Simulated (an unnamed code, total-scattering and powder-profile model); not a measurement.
# What does this PDF say?

The sample is crystalline Zn3Br. G(r) = 4πr[ρ(r) − ρ₀] is calculated in real space: each pair gives a Gaussian of variance (Ui + Uj)(1 − δ₂/r² + Qbroad²r²) and weight bi bj/⟨b⟩², damped by exp(−(Qdamp r)²/2) and cut at Qmax. Settings: neutron weights, Uiso Br 0.0048, Zn 0.0046 Å², Qmax 40 Å⁻¹, Qdamp 0.006 Å⁻¹, Qbroad 0 Å⁻¹, δ₂ 2 Å², r up to 20.0 Å.

r (Å), G (Å⁻²) and a bar:
```
     0.90      -0.53 ######
     1.10      -0.64 ######
     1.20      -0.70 ######
     1.40      -0.82 ######
     1.50      -0.88 ######
     1.70      -0.99 ######
     1.80      -1.05 ######
     2.00      -1.17 ######
     2.20      -1.28 #####
     2.30      -1.34 #####
     2.50      -1.45 #####
     2.60      -1.52 #####
     2.80      -1.36 #####
     3.00       9.47 ###################
     3.10       7.51 #################
     3.30      -1.31 #####
     3.40       1.77 #########
     3.60       2.28 ##########
     3.70      -1.46 #####
     3.90      -2.27 ####
     4.10      -2.40 ####
     4.20      -2.45 ####
     4.40      -2.57 ####
     4.50      -2.62 ####
     4.70      -2.53 ####
     4.80      -0.37 #######
     5.00       6.57 ################
     5.20      -2.69 ####
     5.30      -3.07 ###
     5.50      -3.15 ###
     5.60      -1.98 #####
     5.80      14.04 #########################
     6.00       3.08 ###########
     6.10       1.96 ##########
     6.30      -3.38 ###
     6.40      -3.72 ##
     6.60      -3.85 ##
     6.70      -3.89 ##
     6.90      -2.23 ####
     7.10      -1.78 #####
     7.20      -3.69 ##
     7.40      -3.80 ##
     7.50      -0.02 #######
     7.70      10.72 #####################
     7.90       6.21 ###############
     8.00      -1.56 #####
     8.20      -4.76 #
     8.30      -4.71 #
     8.50       2.71 ###########
     8.60       6.67 ################
     8.80      -4.05 ##
     9.00       2.36 ##########
     9.10       9.28 ###################
     9.30      -3.44 ###
     9.40      -5.33 
     9.60      -5.57 
     9.70      -5.26 
     9.90      -0.77 ######
    10.10      -4.73 #
    10.20      -1.97 #####
    10.40      17.84 ##############################
    10.50      13.29 ########################
    10.70      -4.22 ##
    10.90      -5.00 #
    11.00      -0.42 #######
    11.20      -1.91 #####
    11.30      -4.71 #
    11.50       5.44 ##############
    11.60       6.22 ###############
    11.80      -5.08 #
```

**Question.** Assign the peaks at low r and give the coordination.

| maximum (Å) | G (Å⁻²) | heaviest pairs near it |
| --- | --- | --- |
| 3.04 | 10.5 | Br–Zn 3.036 Å, 8 per Br on average; Zn–Zn 3.036 Å, 5.3 per Zn on average |
| 3.51 | 5.7 | Br–Zn 3.506 Å, 6 per Br on average; Zn–Zn 3.506 Å, 4 per Zn on average |

Weights bi bj/⟨b⟩² an atom pair: Br–Br 1.30, Br–Zn 1.09, Zn–Zn 0.91.

Some elements scatter nearly alike (Br and Zn), so their split among the neighbours comes from the model, not from G(r).

Below the shortest distance G follows −4πρ₀r with ρ₀ = 0.0464 Å⁻³, a slope of -0.583 Å⁻³. The cut at Qmax adds ripples of period 2π/Qmax = 0.16 Å.

The structure:

Space group Fm-3m (no. 225), a = 7.0122 Å.

```csv
site,atom,x,y,z
4a,Br,0,0,0
4b,Zn,1/2,0,0
8c,Zn,1/4,1/4,3/4
```

The structure is made up (other elements in a known structure type) and was relaxed with DFT (r2SCAN) in that symmetry; it need not be stable.

The run (unnamed code, cell relaxation, r2SCAN, Zn3Br, 4 atoms, k-mesh 7×7×7, cutoff 500 eV) took 4.5 s on 4 threads of AMD EPYC 7B13 (Zen 3), shared host.

[Logs are printed without paths, hosts, clocks, repeated set-up lines and the standing remarks that a program may print on its own settings, such as how far it seeks lower states.]

[A formula made up here can match a known compound.]
